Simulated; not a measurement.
# BC3 (honeycomb, ordered): the gap up the ladder of methods

Aim: the gap of BC3 (honeycomb, ordered) at several levels of theory on one structure, with the time that each takes.

Main program and level: unnamed code; density functionals, hybrids and G0W0, plane waves, PAW.

Report form: the programs' logs are mostly left out.

In doubt: masses and optical values from hybrid runs of this build are listed as unsure (step 7), which bears on the screening that GW takes from such a start.

### 1. The structure

The cell holds 8 atoms: 2 B and 6 C. Cell: a = 5.171 Å, b = 5.171 Å, c = 23.200 Å, α = 90.0°, β = 90.0°, γ = 120.0°. Vacuum lies along c.

The structure was relaxed with PBE. The runs that relaxed it are not among those shown. The Coulomb interaction is cut off across the vacuum.

The logs state that the PAW files were generated under PBE.

### 2. PBE on the 6×6×1 mesh

Levels along a band path and on the mesh show where this functional puts the band edges.

This step: DFT, PBE, plane waves, PAW; PAW set soft_1.

Input file input.yaml:

```yaml
crystal:
  lattice:
    - [5.1713065328, 0.0, 0.0]
    - [-2.5856532664, 4.4784828281, 0.0]
    - [0.0, 0.0, 23.2]
  atoms:
    - { symbol: B, position: [0.3333333333, 0.6666666667, 0.5] }
    - { symbol: B, position: [0.6666666667, 0.3333333333, 0.5] }
    - { symbol: C, position: [0.1586495647, 0.3172991293, 0.5] }
    - { symbol: C, position: [0.3172991293, 0.1586495647, 0.5] }
    - { symbol: C, position: [0.1586495647, 0.8413504353, 0.5] }
    - { symbol: C, position: [0.8413504353, 0.1586495647, 0.5] }
    - { symbol: C, position: [0.6827008707, 0.8413504353, 0.5] }
    - { symbol: C, position: [0.8413504353, 0.6827008707, 0.5] }
  periodic: [true, true, false]
kpoints:
  mp_grid: { grid: [6, 6, 1] }
  band_path:
    path:
      - [0, 0, 0]
      - [0.5, 0, 0]
      - [0.3333333333333, 0.3333333333333, 0]
      - [0, 0, 0]
    npoints: 10
hamiltonian:
  xc: pbe
  pseudopotentials: { kind: paw, paw: { folder: soft_1 } }
scf:
  occupations: { method: fermi_dirac, width: 0.02 }
  n_extra_bands: 6
output:
  eigenvalues: true
  write_density: true
  write_potential: true
  elf: true
  volumetric_format: npy
```

Run with:

```sh
$ dft run input.yaml --threads 4 --pin off --max-ram 17510MiB --backend cpu --events-out ev --progress --plain --runs-dir out
```

The job ended after 3.7 s (4 threads of Arm Neoverse V2, shared host; peak memory 0.74 GiB).

This step gave:

```
filled bands                    : 15
gap                             : 0.6589 eV
valence top at                  : Γ
conduction bottom at            : M
least direct gap                : 1.536 eV
cell height                     : 23.2 Å
thickness between outer atoms   : 0 Å
ionisation potential (top face) : 5.563 eV
electron affinity (top face)    : 4.904 eV
```

Over mesh and path the gap is 0.659 eV, from k = Γ to k = (0.500, 0.000, 0.000). The least direct gap found is 1.536 eV, at k = (0.200, 0.000, 0.000). The program's warnings for this run: xc potential rough in thin density.

### 3. r2SCAN on the 6×6×1 mesh

r2SCAN is a meta-GGA: it depends on the kinetic-energy density as well as on the density and its gradient.

This step: DFT, r2SCAN, plane waves, PAW; PAW set soft_1.

Edit input.yaml of step 2 so:

```diff
@@ -19,12 +19,12 @@
     path:
-      - [0, 0, 0]
-      - [0.5, 0, 0]
-      - [0.3333333333333, 0.3333333333333, 0]
-      - [0, 0, 0]
-    npoints: 10
+      - [0.0, 0.0, 0.0]
+      - [0.5, 0.0, 0.0]
+      - [0.3333333333, 0.3333333333, 0.0]
+      - [0.2, 0.0, 0.0]
+    npoints: 1
 hamiltonian:
-  xc: pbe
+  xc: r2scan
   pseudopotentials: { kind: paw, paw: { folder: soft_1 } }
 scf:
-  occupations: { method: fermi_dirac, width: 0.02 }
+  occupations: { method: fixed }
   n_extra_bands: 6
```

Run time: 6 s. Hardware: 4 threads; peak memory 1.7 GiB; 23 s of CPU time.

Numbers from this step:

```yaml
gap: 0.8957 eV
valence_top_at: Γ
conduction_bottom_at: M
least_direct_gap: 1.788 eV
cell_height: 23.2 Å
thickness_between_outer_atoms: 0 Å
ionisation_potential_top_face: 5.761 eV
electron_affinity_top_face: 4.865 eV
```

Over mesh and listed points the gap is 0.896 eV, from k = Γ to k = (0.500, 0.000, 0.000). The least direct gap found is 1.788 eV, at k = (0.500, 0.000, 0.000). r2SCAN against PBE: 0.896 − 0.659 = +0.237 eV. The runs also differ in plane-wave cutoff (420 eV and 500 eV), so how much of this comes from the functional alone is not known.

### 4. HSE06 on the 3×3×1 mesh

HSE06 mixes in a quarter of exact exchange at short range.

This step: DFT, HSE06, plane waves, PAW; PAW set soft_1.

Edit input.yaml of step 3 so:

```diff
@@ -16,3 +16,3 @@
 kpoints:
-  mp_grid: { grid: [6, 6, 1] }
+  mp_grid: { grid: [3, 3, 1] }
   band_path:
@@ -25,3 +25,3 @@
 hamiltonian:
-  xc: r2scan
+  xc: hse06
   pseudopotentials: { kind: paw, paw: { folder: soft_1 } }
@@ -30,7 +30,4 @@
   n_extra_bands: 6
+  convergence: { dr2_threshold: 1.0e-10 }
 output:
   eigenvalues: true
-  write_density: true
-  write_potential: true
-  elf: true
-  volumetric_format: npy
```

The job ended after 35 s (4 threads; peak memory 1 GiB).

Numbers from this step:

```yaml
gap: 1.851 eV
valence_top_at: Γ
conduction_bottom_at: M
least_direct_gap: 2.309 eV
ionisation_potential_top_face: 6.496 eV
electron_affinity_top_face: 4.645 eV
exact_exchange_fraction: 0.25
```

Over mesh and listed points the gap is 1.851 eV, from k = Γ to k = (0.500, 0.000, 0.000). The least direct gap found is 2.309 eV, at k = (0.500, 0.000, 0.000). On the 3×3×1 mesh alone the same run gives 2.034 eV, so that mesh misses an edge of HSE06: 2.034 − 1.851 = +0.183 eV. HSE06 against PBE: 1.851 − 0.659 = +1.192 eV. The runs also differ in mesh (6×6×1 and 3×3×1), so how much of this comes from the functional alone is not known.

### 5. PBE0 on the 3×3×1 mesh

PBE0 mixes in a quarter of exact exchange at all distances.

This step: DFT, PBE0, plane waves, PAW; PAW set soft_1.

Edit input.yaml of step 4 so:

```diff
@@ -25,3 +25,3 @@
 hamiltonian:
-  xc: hse06
+  xc: pbe0
   pseudopotentials: { kind: paw, paw: { folder: soft_1 } }
@@ -30,3 +30,2 @@
   n_extra_bands: 6
-  convergence: { dr2_threshold: 1.0e-10 }
 output:
```

It took 34 s on 4 threads; peak memory 1 GiB.

Numbers from this step:

- gap: 2.594 eV
- valence top at: Γ
- conduction bottom at: M
- least direct gap: 3.023 eV
- ionisation potential (top face): 6.889 eV
- electron affinity (top face): 4.295 eV
- exact-exchange fraction: 0.25

Over mesh and listed points the gap is 2.594 eV, from k = Γ to k = (0.500, 0.000, 0.000). The least direct gap found is 3.023 eV, at k = (0.500, 0.000, 0.000). On the 3×3×1 mesh alone the same run gives 2.778 eV, so that mesh misses an edge of PBE0: 2.778 − 2.594 = +0.184 eV. PBE0 against HSE06: 2.594 − 1.851 = +0.743 eV, with the same mesh, files and cutoff, and both edges at the same k points.

### 6. G0W0@PBE, 3×3×1 mesh, 368 empty bands, screening to 45 eV, PAW set soft_1 files

G0W0 replaces the xc potential by a self-energy built once from the orbitals of the start. Levels are corrected in the window of bands that the input names, at points of the mesh.

This step: G0W0 on PBE, plane waves, PAW; PAW set soft_1.

Edit input.yaml of step 5 so:

```diff
@@ -17,11 +17,4 @@
   mp_grid: { grid: [3, 3, 1] }
-  band_path:
-    path:
-      - [0.0, 0.0, 0.0]
-      - [0.5, 0.0, 0.0]
-      - [0.3333333333, 0.3333333333, 0.0]
-      - [0.2, 0.0, 0.0]
-    npoints: 1
 hamiltonian:
-  xc: pbe0
+  xc: pbe
   pseudopotentials: { kind: paw, paw: { folder: soft_1 } }
@@ -29,4 +22,8 @@
   occupations: { method: fixed }
-  n_extra_bands: 6
-output:
-  eigenvalues: true
+  convergence: { dr2_threshold: 1.0e-10 }
+gw:
+  n_empty_bands: 368
+  ecut_chi: 45.0
+  qp_bands: [v2, c2]
+  qp_kpoints: band_edges
+  screening: { model: contour_deformation }
```

Wall time 21 s (4 threads); peak memory 2.1 GiB; 80 s of CPU time.

This step gave:

| Property | Result |
| --- | --- |
| bands summed | 383 |
| plane waves in the screening matrix | 355 |
| G0W0 gap over the corrected points | 1.572 eV |
| k of the valence top | 0, 0, 0 |
| k of the conduction bottom | 0, 0.3333, 0 |
| starting gap on the mesh | 0.7973 eV |
| Z at the valence top | 0.6676 |
| Z at the conduction bottom | 0.6678 |
| least direct G0W0 gap over the corrected points | 2.456 eV |

Over all 3 irreducible mesh points the G0W0 gap is 1.572 eV, from k = Γ to k = (0.000, 0.333, 0.000). The PBE gap of this run on the mesh is 0.797 eV. The two states that bound the G0W0 gap lie that far apart at the start, so the correction of the gap is 1.572 − 0.797 = +0.775 eV. The program marks 1 of the 12 corrected levels as in doubt (energies apart), neither edge state among them.

### 7. G0W0@HSE06, 3×3×1 mesh, 171 empty bands, screening to 27 eV, PAW set soft_1 files

This step: G0W0 on HSE06, plane waves, PAW; PAW set soft_1.

Edit input.yaml of step 6 so:

```diff
@@ -18,3 +18,3 @@
 hamiltonian:
-  xc: pbe
+  xc: hse06
   pseudopotentials: { kind: paw, paw: { folder: soft_1 } }
@@ -22,6 +22,5 @@
   occupations: { method: fixed }
-  convergence: { dr2_threshold: 1.0e-10 }
 gw:
-  n_empty_bands: 368
-  ecut_chi: 45.0
+  n_empty_bands: 171
+  ecut_chi: 27.0
   qp_bands: [v2, c2]
```

Elapsed: 2 min, on 4 threads; peak memory 1.4 GiB.

Numbers from this step:

```
bands summed                                    : 186
plane waves in the screening matrix             : 175
G0W0 gap over the corrected points              : 2.596 eV
k of the valence top                            : 0, 0, 0
k of the conduction bottom                      : 0, 0.3333, 0
starting gap on the mesh                        : 2.034 eV
Z at the valence top                            : 0.7336
Z at the conduction bottom                      : 0.7385
least direct G0W0 gap over the corrected points : 3.089 eV
```

Over all 3 irreducible mesh points the G0W0 gap is 2.596 eV, from k = Γ to k = (0.000, 0.333, 0.000). The HSE06 gap of this run on the mesh is 2.034 eV. The two states that bound the G0W0 gap lie that far apart at the start, so the correction of the gap is 2.596 − 2.034 = +0.562 eV. G0W0@HSE06 against G0W0@PBE with 186 bands (a further run, in the table below): 2.596 − 1.679 = +0.917 eV, with the same mesh, files and cutoffs, and both edges at the same k points. The program marks 1 of the 12 corrected levels as in doubt (energies apart), neither edge state among them.

### 8. All levels together

Each gap is the least one over the points named; times are wall times on shared hosts, not benchmarks. A G0W0 time includes the run's own self-consistent start. Runs with listed points see these and the mesh alone, so an edge that moves elsewhere is missed. Rows marked * are further runs, not shown as steps, whose inputs differ from the G0W0 step on the same start in the columns given; solver thresholds can differ too. Rows marked ? have an edge level that the program doubts. Symmetry makes (0.500, 0.000, 0.000) and (0.000, -0.500, 0.000) one point.

| level | mesh | files, cutoff | bands summed, screening | points | gap (eV) | valence top | conduction bottom | least direct gap (eV) | time |
| --- | --- | --- | --- | --- | --- | --- | --- | --- | --- |
| PBE | 6×6×1 | soft_1 PAW, 420 eV | - | mesh and path | 0.659 | Γ | (0.500, 0.000, 0.000) | 1.536 | 3.7 s |
| r2SCAN | 6×6×1 | soft_1 PAW, 500 eV | - | mesh and listed points | 0.896 | Γ | (0.500, 0.000, 0.000) | 1.788 | 6 s |
| HSE06 | 3×3×1 | soft_1 PAW, 420 eV | - | mesh and listed points | 1.851 | Γ | (0.500, 0.000, 0.000) | 2.309 | 35 s |
| PBE0 | 3×3×1 | soft_1 PAW, 420 eV | - | mesh and listed points | 2.594 | Γ | (0.500, 0.000, 0.000) | 3.023 | 34 s |
| G0W0@PBE*? | 3×3×1 | soft_1 PAW, 420 eV | 75, 13.5 eV | all 3 irreducible mesh points | 1.975 | Γ | (0.000, 0.333, 0.000) | 2.433 | 3.7 s |
| G0W0@PBE* | 3×3×1 | soft_1 PAW, 420 eV | 186, 27 eV | all 3 irreducible mesh points | 1.679 | Γ | (0.000, 0.333, 0.000) | 2.406 | 7.8 s |
| G0W0@PBE | 3×3×1 | soft_1 PAW, 420 eV | 383, 45 eV | all 3 irreducible mesh points | 1.572 | Γ | (0.000, 0.333, 0.000) | 2.456 | 21 s |
| G0W0@PBE* | 3×3×1 | soft_1 PAW, 420 eV | 691, 67.5 eV | all 3 irreducible mesh points | 1.647 | Γ | (0.000, 0.333, 0.000) | 2.507 | 66 s |
| G0W0@PBE* | 6×6×1 | soft_1 PAW, 420 eV | 186, 27 eV | all 7 irreducible mesh points | 1.806 | Γ | (0.000, -0.500, 0.000) | 2.559 | 31 s |
| G0W0@HSE06 | 3×3×1 | soft_1 PAW, 420 eV | 186, 27 eV | all 3 irreducible mesh points | 2.596 | Γ | (0.000, 0.333, 0.000) | 3.089 | 2 min |

### 9. Summary of results

```json
{"PBE, over mesh and path": "0.659 eV", "r2SCAN, over mesh and listed points": "0.896 eV", "HSE06, over mesh and listed points": "1.851 eV", "PBE0, over mesh and listed points": "2.594 eV", "G0W0@PBE (383 bands, 3×3×1), over all 3 irreducible mesh points": "1.572 eV", "G0W0@HSE06, over all 3 irreducible mesh points": "2.596 eV", "known limits": "finite bands, screening cutoff and k mesh; no spin-orbit coupling in G0W0; screening cutoff under 40 eV in some runs"}
```

What this shows: The rows run from 0.659 eV (PBE) to 2.596 eV (G0W0@HSE06). They differ in mesh, plane-wave cutoff, bands and screening cutoff of G0W0 and the points over which the gap was sought as well as in level, so only pairs that share these are like for like. PBE0 against HSE06: 2.594 − 1.851 = +0.743 eV, with the same mesh, files and cutoff, and both edges at the same k points. G0W0@HSE06 against G0W0@PBE with 186 bands: 2.596 − 1.679 = +0.917 eV, with the same mesh, files and cutoffs, and both edges at the same k points. G0W0@PBE (383 bands, 3×3×1) moves the gap of its own start on the mesh by 1.572 − 0.797 = +0.775 eV, between the same two levels. Over mesh and path, PBE puts the conduction bottom at k = (0.500, 0.000, 0.000), where no G0W0 correction was computed. The G0W0 gap over the whole zone is therefore not known from this run; at its settings it can only be equal to or under the 1.572 eV found, and no correction is carried over from another point. For the start itself the gap is 0.659 eV over mesh and path and 0.797 eV on the mesh of the G0W0 run, in runs that differ in mesh (6×6×1 and 3×3×1). G0W0@HSE06 moves the gap of its own start on the mesh by 2.596 − 2.034 = +0.562 eV, between the same two levels. Over mesh and listed points, HSE06 puts the conduction bottom at k = (0.500, 0.000, 0.000), where no G0W0 correction was computed. The G0W0 gap over the whole zone is therefore not known from this run; at its settings it can only be equal to or under the 2.596 eV found, and no correction is carried over from another point. For the start itself the gap is 1.851 eV over mesh and listed points and 2.034 eV on the mesh of the G0W0 run. For G0W0@PBE: from 75 bands and 13.5 eV to 691 bands and 67.5 eV the gap moves by 1.647 − 1.975 = −0.328 eV (rung by rung 1.975, 1.679, 1.572, 1.647 eV); bands and screening cutoff rise together, so their parts are not told apart. The gap turns back along the series (1.975, 1.679, 1.572, 1.647 eV), so no line is drawn and the limit is not known. The other G0W0 rows are shown at one basis each (186 bands), so their distance from the limit is not known here. With the 6×6×1 mesh in place of the 3×3×1 mesh and all else as in the G0W0@PBE row with 186 bands, the gap differs by 1.806 − 1.679 = +0.127 eV, and that of the start by 0.659 − 0.797 = −0.138 eV; an edge lies at another k point, so this need not be the shift of one pair of states. For G0W0@PBE (383 bands, 3×3×1): the program marks 1 of the 12 corrected levels as in doubt (energies apart), neither edge state among them. For G0W0@HSE06: the program marks 1 of the 12 corrected levels as in doubt (energies apart), neither edge state among them. The G0W0 runs are scalar-relativistic. G0W0 is shown with one set of atomic data (soft_1 PAW), so the error from the files is not known here. A screening cutoff under 40 eV is crude: G0W0@HSE06 with 186 bands at 27 eV, G0W0@PBE with 75 bands at 13.5 eV and G0W0@PBE with 186 bands at 27 eV.

[Paths, hosts, dates, memory and timing lines, banners, echoed tables and standing remarks are left out of the program output.]

[Logs are printed without paths, hosts, clocks, repeated set-up lines and the standing remarks that a program may print on its own settings, such as how far it seeks lower states.]

[Runs of the session that timed out or met a known fault of the program may be left out.]

[Cells called generated may have been cut or substituted from an entry of the Crystallography Open Database or the Materials Project.]

[Hosts, paths, dates, database ids (printed as entryN), source tags and the programs' standing remarks are cut or masked in the printed files.]
